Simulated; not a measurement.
Entries from a set of simulations; values are calculated unless marked as measured.

**Stack of 1T-NiS2 under Hf2CF2 MXene, shifted by two thirds of the diagonal in a perpendicular field**

The cell holds 8 atoms: 2 S, 1 Ni, 2 F, 2 Hf and 1 C. Its edges and angles: a = 3.282 Å, b = 3.282 Å, c = 28.000 Å, α = 90.0°, β = 90.0°, γ = 120.0°. Regions: layer 1: 1T-NiS2, 3 atoms (2 S and 1 Ni); layer 2: Hf2CF2 MXene, 5 atoms (2 F, 2 Hf and 1 C). Vacuum lies along c.

```xyz
8
Lattice="3.2816 0.0000 0.0000 -1.6408 2.8420 0.0000 0.0000 0.0000 27.9996" Properties=species:S:1:pos:R:3
S     1.6408    0.9473    9.0000
Ni    0.0000    0.0000   10.2036
S     0.0000    1.8947   11.3956
F     0.0000    0.0000   13.9825
Hf    0.0000    1.8947   15.2504
C     1.6408    0.9473   16.4575
Hf    0.0000    0.0000   17.6547
F     0.0000    1.8947   18.9996
```

| Quantity | Value |
| --- | --- |
| method | plane-wave DFT, PBE-D3(BJ), built-in PAW (and 3 further levels or steps) |
| program | unnamed code |
| settings of one run | cutoff 420 eV, 18×18×1 k-mesh, smearing width 0.05 eV, 2 layers, PAW set soft 2 |
| cost | 10 runs, 10 min in all on 4 threads of Intel Xeon Platinum 8259CL at 2.50GHz (Skylake/Cascade Lake), shared host (the runs of this entry) |
| notes | This run has no spin polarisation, although Ni can carry a moment. The program’s warnings: xc potential rough in thin density. There is no gap over 0.03 eV, with or without the field. The main runs have no spin polarisation; a magnetic state could lie lower and would change these results. Spin-orbit coupling is left out, which matters for the bands of elements this heavy. The MXene’s terminations sit over the metal atoms of its far layer; the site over carbon or nitrogen, which some compounds prefer, was not run. |
| gap without field | none |
| work function, upper face | 3.62 eV |
| step between the vacuum levels | -1.67 eV |
| equivalent conductor thickness, atoms held | 11.1 Å |
| equivalent conductor thickness, atoms relaxed | 11.5 Å |

The induced dipole equals that of a perfect conductor 11.15 Å thick, while the outer atoms lie 10.00 Å apart. The two faces differ: the vacuum level above lies 1.67 eV lower than the one below.

[Logs are printed without paths, hosts, clocks, repeated set-up lines and the standing remarks that a program may print on its own settings, such as how far it seeks lower states.]

[Hosts, paths, dates, database ids (printed as entryN), source tags and the programs' standing remarks are cut or masked in the printed files.]

[Maps of the electrostatic potential energy from the program leave out the sawtooth potential of an applied field or a dipole correction, so their vacuum need not be flat; planar profiles and work functions include it.]
